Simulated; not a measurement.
## Te on Al(100): change of the work function

Wanted: Δφ(θ) for Te/Al(100), starting from the hollow site.

Calculated with an electronic-structure code; plane-wave DFT, PBE, built-in PAW.

This is a report of a sequence of runs, with most program output left out.

## (1) Set-up

The cell holds 4 atoms: 4 Al. Its edges and angles: a = 2.864 Å, b = 2.864 Å, c = 24.075 Å, α = 90.0°, β = 90.0°, γ = 90.0°. Vacuum lies along c.

## (2) The clean slab

The bare slab comes first, as the zero from which every change is counted. The two lowest layers are held at bulk places and the upper ones relax. The dipole correction removes the false field that a one-sided slab makes across the periodic vacuum, so each face gets a flat vacuum level of its own.

input.yaml

```yaml
crystal:
  lattice:
    - [2.8637824638, 0.0, 0.0]
    - [0.0, 2.8637824638, 0.0]
    - [0.0, 0.0, 24.075]
  atoms:
    - { symbol: Al, position: [0.5, 0.5, 0.3738317757] }
    - { symbol: Al, position: [0.0, 0.0, 0.4579439252] }
    - { symbol: Al, position: [0.5, 0.5, 0.5420560748] }
    - { symbol: Al, position: [0.0, 0.0, 0.6261682243] }
kpoints:
  mp_grid: { grid: [10, 10, 1] }
hamiltonian:
  xc: pbe
scf:
  occupations: { method: fermi_dirac, width: 0.1 }
  convergence: { dr2_threshold: 1.0e-08 }
efield:
  axis: 3
  dipole_correction: true
  ramp_position: 0.97
  ramp_width: 0.06
relax:
  f_tol: 0.02
  max_steps: 60
  constraints: [{ sites: [0, 1] }]
output:
  write_potential: true
  write_density: true
  volumetric_format: npy
```

On the command line:

```
> dft run input.yaml --threads 4 --pin off --max-ram 6144MiB --backend cpu --events-out ev --progress --plain --runs-dir out
```

Wall time 3.2 s (4 threads of Arm Neoverse V2, shared host); peak memory 0.38 GiB.

Step by step:

```csv
step,energy less that of the first step (eV),largest force component (eV/Å)
1,0.0000,0.1720
2,-0.0144,0.0623
3,-0.0170,0.0152
```

The run keeps the 8 symmetry operations that it works with, so distortions that break them were not tested.

The atoms that moved most (Å):

```csv
atom,dx,dy,dz,length
Al4,0.000,0.000,0.131,0.131
Al3,0.000,0.000,0.080,0.080
```

The relaxed structure:

```xyz
4
Lattice="2.8638 0.0000 0.0000 0.0000 2.8638 0.0000 0.0000 0.0000 24.0750" Properties=species:S:1:pos:R:3
Al    1.4319    1.4319    9.0000
Al    0.0000    0.0000   11.0250
Al    1.4319    1.4319   13.1299
Al    0.0000    0.0000   15.2060
```

This step gave:

```yaml
energy_at_zero_smearing: -2149.0063 eV
work_function_upper_face: 4.315 eV
dipole_along_the_normal: 7.08e-4 e·Å
```

Running mean over 2.025 Å of the planar mean; the ramp of the sawtooth is left out. The electron's electrostatic potential energy less the Fermi level by z:

```csv
z (Å),electron's electrostatic potential energy less the Fermi level (eV)
3.0,4.33
3.5,4.33
4.0,4.33
4.5,4.33
5.0,4.33
5.5,4.31
6.0,4.27
6.5,4.10
7.0,3.54
7.5,1.92
8.0,-0.456
8.5,-2.75
9.0,-4.11
9.5,-4.47
10.0,-4.56
10.5,-4.61
11.0,-4.57
11.5,-4.38
12.0,-4.31
12.5,-4.32
13.0,-4.47
13.5,-4.44
14.0,-4.35
14.5,-4.29
15.0,-4.21
15.5,-3.45
16.0,-1.43
16.5,0.971
17.0,3.03
17.5,3.93
18.0,4.21
18.5,4.29
19.0,4.31
19.5,4.31
20.0,4.31
20.5,4.32
21.0,4.32
```

The relaxation took 3 steps and lowered the energy by 0.017 eV; the largest force on the free atoms ends at 0.015 eV/Å.

The work function of the upper face is 4.32 eV.

## (3) Adsorbate added, k-mesh 3×3×1, coverage 0.0625 ML

System of this step: Te/Al(100). The cell holds 65 atoms: 64 Al and 1 Te. Cell: a = 11.455 Å, b = 11.455 Å, c = 26.021 Å, α = 90.0°, β = 90.0°, γ = 90.0°. Vacuum lies along c.

The clean slab as it ended is repeated in the plane and the adsorbate is set on one face; the cell's size fixes the coverage, and the k-mesh shrinks with it to keep the sampling density about even. Adsorbate and upper layers relax, since the dipole depends on the height.

input.yaml

```yaml
crystal:
  lattice:
    - [11.4551298552, 0.0, 0.0]
    - [0.0, 11.4551298552, 0.0]
    - [0.0, 0.0, 26.0212312337]
  atoms:
    - { symbol: Al, position: [0.125, 0.125, 0.3458714124] }
    - { symbol: Al, position: [0.0, 0.0, 0.4236924802] }
    - { symbol: Al, position: [0.125, 0.125, 0.5045832398] }
    - { symbol: Al, position: [0.0, 0.0, 0.5843690636] }
    - { symbol: Al, position: [0.125, 0.375, 0.3458714124] }
    - { symbol: Al, position: [0.0, 0.25, 0.4236924802] }
    - { symbol: Al, position: [0.125, 0.375, 0.5045832398] }
    - { symbol: Al, position: [0.0, 0.25, 0.5843690636] }
[... 53 atom lines left out ...]
    - { symbol: Al, position: [0.75, 0.75, 0.4236924802] }
    - { symbol: Al, position: [0.875, 0.875, 0.5045832398] }
    - { symbol: Al, position: [0.75, 0.75, 0.5843690636] }
    - { symbol: Te, position: [0.125, 0.125, 0.6541285876] }
kpoints:
  mp_grid: { grid: [3, 3, 1] }
hamiltonian:
  xc: pbe
scf:
  occupations: { method: fermi_dirac, width: 0.1 }
  convergence: { dr2_threshold: 1.0e-08 }
efield:
  axis: 3
  dipole_correction: true
  ramp_position: 0.97
  ramp_width: 0.06
relax:
  f_tol: 0.02
  max_steps: 60
  constraints:
    - { sites: [0, 1, 4, 5, 8, 9, 12, 13, 16, 17, 20, 21, 24, 25, 28, 29, 32, 33, 36, 37, 40, 41, 44, 45, 48, 49, 52, 53, 56, 57, 60, 61] }
output:
  bader: true
  write_potential: true
  write_density: true
  volumetric_format: npy
```

The job ended after 6.3 min (4 threads; peak memory 4 GiB; 24 min of CPU time).

Relaxation path:

```csv
step,energy less that of the first step (eV),largest force component (eV/Å)
1,0.0000,1.4414
2,-0.3085,0.9173
3,-0.3941,0.1975
4,-0.3981,0.0272
5,-0.3982,0.0059
```

The run keeps the 8 symmetry operations that it works with, so distortions that break them were not tested.

The atoms that moved most (Å):

```csv
atom,dx,dy,dz,length
Al24,0.062,0.062,-0.144,0.169
Al20,0.062,-0.062,-0.144,0.169
Al8,-0.062,0.062,-0.144,0.169
Al4,-0.062,-0.062,-0.144,0.169
Al64,0.001,0.001,-0.131,0.131
Al60,0.001,-0.001,-0.131,0.131
Al44,-0.001,-0.001,-0.131,0.131
Al48,-0.001,0.001,-0.131,0.131
```

Numbers from this step:

```yaml
energy_at_zero_smearing: -41365.8105 eV
work_function_upper_face: 4.273 eV
work_function_lower_face: 4.309 eV
dipole_along_the_normal: 0.02581 e·Å
step_between_the_vacuum_levels: -0.03560 eV
```

Running mean over 2.025 Å of the planar mean; the ramp of the sawtooth is left out. Table of electron's electrostatic potential energy less the Fermi level by z:

```csv
z (Å),electron's electrostatic potential energy less the Fermi level (eV)
3.5,4.31
4.0,4.31
4.5,4.31
5.0,4.30
5.5,4.29
6.0,4.24
6.5,4.08
7.0,3.50
7.5,1.89
8.0,-0.510
8.5,-2.82
9.0,-4.17
9.5,-4.50
10.0,-4.55
10.5,-4.57
11.0,-4.58
11.5,-4.59
12.0,-4.60
12.5,-4.59
13.0,-4.56
13.5,-4.51
14.0,-4.50
14.5,-4.48
15.0,-4.33
15.5,-3.34
16.0,-1.22
16.5,1.09
17.0,2.81
17.5,3.58
18.0,3.88
18.5,4.06
19.0,4.21
19.5,4.26
20.0,4.27
20.5,4.27
21.0,4.27
21.5,4.27
22.0,4.27
22.5,4.27
```

The relaxation took 5 steps and lowered the energy by 0.40 eV; the largest force on the free atoms ends at 0.0059 eV/Å.

The covered face has 4.27 eV, -0.04 eV against the clean one; the bare back face has moved by -0.02 eV, a measure of how thin the slab is.

## (4) Adsorbate added, k-mesh 4×4×1, coverage 0.111 ML

System of this step: Te/Al(100). The cell holds 37 atoms: 36 Al and 1 Te. Its edges and angles: a = 8.591 Å, b = 8.591 Å, c = 26.021 Å, α = 90.0°, β = 90.0°, γ = 90.0°. Vacuum lies along c.

Another coverage, to see how the dipoles act on each other as their distance changes.

input.yaml

```yaml
crystal:
  lattice:
    - [8.5913473914, 0.0, 0.0]
    - [0.0, 8.5913473914, 0.0]
    - [0.0, 0.0, 26.0212312337]
  atoms:
    - { symbol: Al, position: [0.1666666667, 0.1666666667, 0.3458714124] }
    - { symbol: Al, position: [0.0, 0.0, 0.4236924802] }
    - { symbol: Al, position: [0.1666666667, 0.1666666667, 0.5045832398] }
    - { symbol: Al, position: [0.0, 0.0, 0.5843690636] }
    - { symbol: Al, position: [0.1666666667, 0.5, 0.3458714124] }
    - { symbol: Al, position: [0.0, 0.3333333333, 0.4236924802] }
    - { symbol: Al, position: [0.1666666667, 0.5, 0.5045832398] }
    - { symbol: Al, position: [0.0, 0.3333333333, 0.5843690636] }
[... 25 atom lines left out ...]
    - { symbol: Al, position: [0.6666666667, 0.6666666667, 0.4236924802] }
    - { symbol: Al, position: [0.8333333333, 0.8333333333, 0.5045832398] }
    - { symbol: Al, position: [0.6666666667, 0.6666666667, 0.5843690636] }
    - { symbol: Te, position: [0.1666666667, 0.1666666667, 0.6541285876] }
kpoints:
  mp_grid: { grid: [4, 4, 1] }
hamiltonian:
  xc: pbe
scf:
  occupations: { method: fermi_dirac, width: 0.1 }
  convergence: { dr2_threshold: 1.0e-08 }
efield:
  axis: 3
  dipole_correction: true
  ramp_position: 0.97
  ramp_width: 0.06
relax:
  f_tol: 0.02
  max_steps: 60
  constraints:
    - { sites: [0, 1, 4, 5, 8, 9, 12, 13, 16, 17, 20, 21, 24, 25, 28, 29, 32, 33] }
output:
  bader: true
  write_potential: true
  write_density: true
  volumetric_format: npy
```

Wall time 3.2 min (4 threads); peak memory 3.7 GiB.

Relaxation path:

```csv
step,energy less that of the first step (eV),largest force component (eV/Å)
1,0.0000,1.4676
2,-0.2430,0.9262
3,-0.3270,0.1990
4,-0.3307,0.0402
5,-0.3309,0.0015
```

Forces are held to the 8 operations that the run works with; a distortion that breaks them can't arise in this run.

The atoms that moved most (Å):

```csv
atom,dx,dy,dz,length
Al4,-0.054,-0.054,-0.148,0.167
Al8,-0.054,0.054,-0.148,0.167
Al16,0.054,-0.054,-0.148,0.167
Al20,0.054,0.054,-0.148,0.167
Al36,0.000,0.000,-0.145,0.145
Al31,-0.016,0.016,-0.131,0.133
Al19,0.016,0.016,-0.131,0.133
Al23,0.016,-0.016,-0.131,0.133
```

The relaxed structure:

```cif
data_structure
_symmetry_space_group_name_H-M 'P 1'
_symmetry_Int_Tables_number 1
_cell_length_a 8.5913
_cell_length_b 8.5913
_cell_length_c 26.0212
_cell_angle_alpha 90.000
_cell_angle_beta 90.000
_cell_angle_gamma 90.000
_cell_volume 1920.66
loop_
_atom_site_label
_atom_site_type_symbol
_atom_site_fract_x
_atom_site_fract_y
_atom_site_fract_z
_atom_site_occupancy
Al1 Al 0.16667 0.16667 0.34587 1
Al2 Al 0.00000 0.00000 0.42369 1
Al3 Al 0.16667 0.16667 0.50219 1
Al4 Al 0.99367 0.99367 0.57868 1
Al5 Al 0.16667 0.50000 0.34587 1
Al6 Al 0.00000 0.33333 0.42369 1
Al7 Al 0.16667 0.50030 0.50221 1
Al8 Al 0.99367 0.33966 0.57868 1
Al9 Al 0.16667 0.83333 0.34587 1
Al10 Al 0.00000 0.66667 0.42369 1
Al11 Al 0.16667 0.83303 0.50221 1
Al12 Al 0.99934 0.66667 0.57998 1
Al13 Al 0.50000 0.16667 0.34587 1
Al14 Al 0.33333 0.00000 0.42369 1
Al15 Al 0.50030 0.16667 0.50221 1
Al16 Al 0.33966 0.99367 0.57868 1
Al17 Al 0.50000 0.50000 0.34587 1
Al18 Al 0.33333 0.33333 0.42369 1
Al19 Al 0.50190 0.50190 0.49954 1
Al20 Al 0.33966 0.33966 0.57868 1
Al21 Al 0.50000 0.83333 0.34587 1
Al22 Al 0.33333 0.66667 0.42369 1
Al23 Al 0.50190 0.83143 0.49954 1
Al24 Al 0.33399 0.66667 0.57998 1
Al25 Al 0.83333 0.16667 0.34587 1
Al26 Al 0.66667 0.00000 0.42369 1
Al27 Al 0.83303 0.16667 0.50221 1
Al28 Al 0.66667 0.99934 0.57998 1
Al29 Al 0.83333 0.50000 0.34587 1
Al30 Al 0.66667 0.33333 0.42369 1
Al31 Al 0.83143 0.50190 0.49954 1
Al32 Al 0.66667 0.33399 0.57998 1
Al33 Al 0.83333 0.83333 0.34587 1
Al34 Al 0.66667 0.66667 0.42369 1
Al35 Al 0.83143 0.83143 0.49954 1
Al36 Al 0.66667 0.66667 0.57879 1
Te37 Te 0.16667 0.16667 0.65309 1
```

This step gave:

```
energy at zero smearing        : -26322.5517 eV
work function, upper face      : 4.261 eV
work function, lower face      : 4.311 eV
dipole along the normal        : 0.02042 e·Å
step between the vacuum levels : -0.05007 eV
```

The relaxation took 5 steps and lowered the energy by 0.33 eV; the largest force on the free atoms ends at 0.0015 eV/Å.

The covered face has 4.26 eV, -0.05 eV against the clean one; the bare back face has moved by -0.02 eV, a measure of how thin the slab is.

## (5) Adsorbate added, k-mesh 5×5×1, coverage 0.25 ML

System of this step: Te/Al(100). The cell holds 17 atoms: 16 Al and 1 Te. Its edges and angles: a = 5.728 Å, b = 5.728 Å, c = 26.021 Å, α = 90.0°, β = 90.0°, γ = 90.0°. Vacuum lies along c.

input.yaml

```yaml
crystal:
  lattice:
    - [5.7275649276, 0.0, 0.0]
    - [0.0, 5.7275649276, 0.0]
    - [0.0, 0.0, 26.0212312337]
  atoms:
    - { symbol: Al, position: [0.25, 0.25, 0.3458714124] }
    - { symbol: Al, position: [0.0, 0.0, 0.4236924802] }
    - { symbol: Al, position: [0.25, 0.25, 0.5045832398] }
    - { symbol: Al, position: [0.0, 0.0, 0.5843690636] }
    - { symbol: Al, position: [0.25, 0.75, 0.3458714124] }
    - { symbol: Al, position: [0.0, 0.5, 0.4236924802] }
    - { symbol: Al, position: [0.25, 0.75, 0.5045832398] }
    - { symbol: Al, position: [0.0, 0.5, 0.5843690636] }
    - { symbol: Al, position: [0.75, 0.25, 0.3458714124] }
    - { symbol: Al, position: [0.5, 0.0, 0.4236924802] }
    - { symbol: Al, position: [0.75, 0.25, 0.5045832398] }
    - { symbol: Al, position: [0.5, 0.0, 0.5843690636] }
    - { symbol: Al, position: [0.75, 0.75, 0.3458714124] }
    - { symbol: Al, position: [0.5, 0.5, 0.4236924802] }
    - { symbol: Al, position: [0.75, 0.75, 0.5045832398] }
    - { symbol: Al, position: [0.5, 0.5, 0.5843690636] }
    - { symbol: Te, position: [0.25, 0.25, 0.6541285876] }
kpoints:
  mp_grid: { grid: [5, 5, 1] }
hamiltonian:
  xc: pbe
scf:
  occupations: { method: fermi_dirac, width: 0.1 }
  convergence: { dr2_threshold: 1.0e-08 }
efield:
  axis: 3
  dipole_correction: true
  ramp_position: 0.97
  ramp_width: 0.06
relax:
  f_tol: 0.02
  max_steps: 60
  constraints: [{ sites: [0, 1, 4, 5, 8, 9, 12, 13] }]
output:
  bader: true
  dos: { projected: true, e_range: [-8, 4] }
  write_potential: true
  write_density: true
  volumetric_format: npy
  elf: true
```

Elapsed: 58 s, on 4 threads; peak memory 1.3 GiB.

Relaxation path:

```csv
step,energy less that of the first step (eV),largest force component (eV/Å)
1,0.0000,1.3070
2,-0.1543,0.8783
3,-0.2368,0.1952
4,-0.2400,0.0564
5,-0.2405,0.0027
```

Forces are held to the 8 operations that the run works with; a distortion that breaks them can't arise in this run.

The atoms that moved most (Å):

```csv
atom,dx,dy,dz,length
Al15,0.000,0.000,-0.137,0.137
Al16,0.066,0.066,-0.011,0.094
Al8,-0.066,0.066,-0.011,0.094
Al12,0.066,-0.066,-0.011,0.094
Al4,-0.066,-0.066,-0.011,0.094
Al11,0.000,0.000,0.073,0.073
Al7,0.000,0.000,0.073,0.073
Te17,0.000,0.000,0.070,0.070
```

Final coordinates:

```cif
data_structure
_symmetry_space_group_name_H-M 'P 1'
_symmetry_Int_Tables_number 1
_cell_length_a 5.7276
_cell_length_b 5.7276
_cell_length_c 26.0212
_cell_angle_alpha 90.000
_cell_angle_beta 90.000
_cell_angle_gamma 90.000
_cell_volume 853.63
loop_
_atom_site_label
_atom_site_type_symbol
_atom_site_fract_x
_atom_site_fract_y
_atom_site_fract_z
_atom_site_occupancy
Al1 Al 0.25000 0.25000 0.34587 1
Al2 Al 0.00000 0.00000 0.42369 1
Al3 Al 0.25000 0.25000 0.50649 1
Al4 Al 0.98847 0.98847 0.58395 1
Al5 Al 0.25000 0.75000 0.34587 1
Al6 Al 0.00000 0.50000 0.42369 1
Al7 Al 0.25000 0.75000 0.50739 1
Al8 Al 0.98847 0.51153 0.58395 1
Al9 Al 0.75000 0.25000 0.34587 1
Al10 Al 0.50000 0.00000 0.42369 1
Al11 Al 0.75000 0.25000 0.50739 1
Al12 Al 0.51153 0.98847 0.58395 1
Al13 Al 0.75000 0.75000 0.34587 1
Al14 Al 0.50000 0.50000 0.42369 1
Al15 Al 0.75000 0.75000 0.49932 1
Al16 Al 0.51153 0.51153 0.58395 1
Te17 Te 0.25000 0.25000 0.65681 1
```

The density of states has structure finer than the step of the table below, so its rows give means over 0.25 eV, whole bins alone (the curve runs from -8 to 1.98 eV). Peaks (eV: height): -2.110: 17.6, 0.570: 16.5, 0.690: 17.7, 1.350: 16.5, 1.470: 19.5, 1.620: 15.5, 1.860: 18.0.

Density of states against energy, zero at the Fermi level; means over each step:

```csv
energy (eV),density of states (states/eV a cell)
-7.75,2.98
-7.50,4.34
-7.25,3.19
-7.00,3.04
-6.75,3.89
-6.50,4.20
-6.25,4.78
-6.00,6.55
-5.75,4.31
-5.50,3.38
-5.25,2.53
-5.00,7.58
-4.75,6.81
-4.50,3.11
-4.25,10.8
-4.00,5.02
-3.75,5.69
-3.50,6.90
-3.25,7.20
-3.00,4.59
-2.75,7.63
-2.50,5.50
-2.25,6.23
-2.00,8.80
-1.75,8.95
-1.50,8.34
-1.25,7.44
-1.00,6.38
-0.75,9.91
-0.50,7.14
-0.25,6.72
0.00,5.50
0.25,7.79
0.50,8.71
0.75,7.80
1.00,5.55
1.25,5.49
1.50,12.4
1.75,11.6
```

The relaxation took 5 steps and lowered the energy by 0.24 eV; the largest force on the free atoms ends at 0.0027 eV/Å.

By hand: a sheet of dipoles makes a step −p/(ε₀A) in the electron's potential. With e/ε₀ = 180.95 V·Å, p = 0.02039 e·Å and A = 32.80 Å², that is −180.95 × (0.02039) / 32.80 = -0.112 eV, and the two vacuum levels of the run differ by -0.112 eV.

The covered face has 4.19 eV, -0.13 eV against the clean one; the bare back face has moved by -0.03 eV, a measure of how thin the slab is.

## (6) The covered slab, k-mesh 5×5×1, coverage 0.5 ML

System of this step: Te/Al(100). The cell holds 18 atoms: 16 Al and 2 Te. Its edges and angles: a = 5.728 Å, b = 5.728 Å, c = 26.021 Å, α = 90.0°, β = 90.0°, γ = 90.0°. Vacuum lies along c.

Changes to input.yaml since step 5:

```diff
@@ -23,2 +23,3 @@
     - { symbol: Te, position: [0.25, 0.25, 0.6541285876] }
+    - { symbol: Te, position: [0.75, 0.75, 0.6541285876] }
 kpoints:
@@ -45,2 +46 @@
   volumetric_format: npy
-  elf: true
```

Elapsed: 61 s, on 4 threads; peak memory 1.4 GiB.

Relaxation path:

```csv
step,energy less that of the first step (eV),largest force component (eV/Å)
1,0.0000,1.5069
2,-0.0074,1.4037
3,-0.3348,0.2857
4,-0.3458,0.0674
5,-0.3465,0.0131
```

Forces are held to the 16 operations that the run works with; a distortion that breaks them can't arise in this run.

The atoms that moved most (Å):

```csv
atom,dx,dy,dz,length
Al4,0.000,0.000,-0.099,0.099
Al8,0.000,0.000,-0.099,0.099
Al16,0.000,0.000,-0.099,0.099
Al12,0.000,0.000,-0.099,0.099
Al3,0.000,0.000,-0.091,0.091
Al15,0.000,0.000,-0.091,0.091
Al11,0.000,0.000,0.073,0.073
Al7,0.000,0.000,0.073,0.073
```

The relaxed structure:

```xyz
18
Lattice="5.7276 0.0000 0.0000 0.0000 5.7276 0.0000 0.0000 0.0000 26.0212" Properties=species:S:1:pos:R:3
Al    1.4319    1.4319    9.0000
Al    0.0000    0.0000   11.0250
Al    1.4319    1.4319   13.0390
Al    0.0000    0.0000   15.1065
Al    1.4319    4.2957    9.0000
Al    0.0000    2.8638   11.0250
Al    1.4319    4.2957   13.2029
Al    0.0000    2.8638   15.1065
Al    4.2957    1.4319    9.0000
Al    2.8638    0.0000   11.0250
Al    4.2957    1.4319   13.2029
Al    2.8638    0.0000   15.1065
Al    4.2957    4.2957    9.0000
Al    2.8638    2.8638   11.0250
Al    4.2957    4.2957   13.0390
Al    2.8638    2.8638   15.1065
Te    1.4319    1.4319   17.0872
Te    4.2957    4.2957   17.0872
```

The relaxation took 5 steps and lowered the energy by 0.35 eV; the largest force on the free atoms ends at 0.013 eV/Å.

The covered face has 4.05 eV, -0.27 eV against the clean one; the bare back face has moved by -0.08 eV, a measure of how thin the slab is.

## (7) The covered slab, k-mesh 10×10×1, coverage 1 ML

System of this step: Te/Al(100). The cell holds 5 atoms: 4 Al and 1 Te. Its edges and angles: a = 2.864 Å, b = 2.864 Å, c = 26.021 Å, α = 90.0°, β = 90.0°, γ = 90.0°. Vacuum lies along c.

input.yaml, the sections that differ from step 6:

```yaml
crystal:
  lattice:
    - [2.8637824638, 0.0, 0.0]
    - [0.0, 2.8637824638, 0.0]
    - [0.0, 0.0, 26.0212312337]
  atoms:
    - { symbol: Al, position: [0.5, 0.5, 0.3458714124] }
    - { symbol: Al, position: [0.0, 0.0, 0.4236924802] }
    - { symbol: Al, position: [0.5, 0.5, 0.5045832398] }
    - { symbol: Al, position: [0.0, 0.0, 0.5843690636] }
    - { symbol: Te, position: [0.5, 0.5, 0.6541285876] }
kpoints:
  mp_grid: { grid: [10, 10, 1] }
relax:
  f_tol: 0.02
  max_steps: 60
  constraints: [{ sites: [0, 1] }]
output:
  bader: true
  write_potential: true
  write_density: true
  volumetric_format: npy
# hamiltonian, scf, efield: as in step 6
```

Wall time 22 s (4 threads); peak memory 0.49 GiB.

The relaxation took 10 steps and lowered the energy by 0.93 eV; the largest force on the free atoms ends at 0.0068 eV/Å.

The covered face has 4.59 eV, +0.28 eV against the clean one; the bare back face has moved by -0.01 eV, a measure of how thin the slab is.

## (8) Work function against coverage

This step: plane-wave DFT, PBE, built-in PAW; work function against coverage.

The runs are now put side by side.

This step gave:

| Quantity | Value |
| --- | --- |
| work function of the clean face | 4.315 eV |
| largest change of the work function | 0.2753 eV |

The work function of the covered face by coverage:

```csv
coverage (adsorbates/nm²),work function of the covered face (eV)
0.00,4.32
0.76,4.27
1.35,4.26
3.05,4.19
6.10,4.05
12.19,4.59
```

The dipole per adsorbate comes from the change of the cell's dipole. Coverage, by row:

```csv
coverage (1/nm²),coverage (ML),work function (eV),change (eV),"dipole per adsorbate, positive end outwards (debye)",mean height of the added atoms over the highest substrate atom (Å)
0.7621,0.0625,4.273,-0.04215,0.07,1.895
1.355,0.1111,4.261,-0.0543,0.068,1.902
3.048,0.25,4.187,-0.1286,0.084,1.896
6.097,0.5,4.046,-0.2695,0.083,1.981
12.19,1,4.591,0.2753,-0.063,3.202
```

[end of part 1 of 2]

[Logs are printed without paths, hosts, clocks, repeated set-up lines and the standing remarks that a program may print on its own settings, such as how far it seeks lower states.]

[Hosts, paths, dates, database ids (printed as entryN), source tags and the programs' standing remarks are cut or masked in the printed files.]

[Maps of the electrostatic potential energy from the program leave out the sawtooth potential of an applied field or a dipole correction, so their vacuum need not be flat; planar profiles and work functions include it.]

[The density of states shown here was stored with 400 of the rows of the run's finer table, so its peaks can read low, often by over a quarter, or be missed, and its means over a window can be off by a tenth or more.]
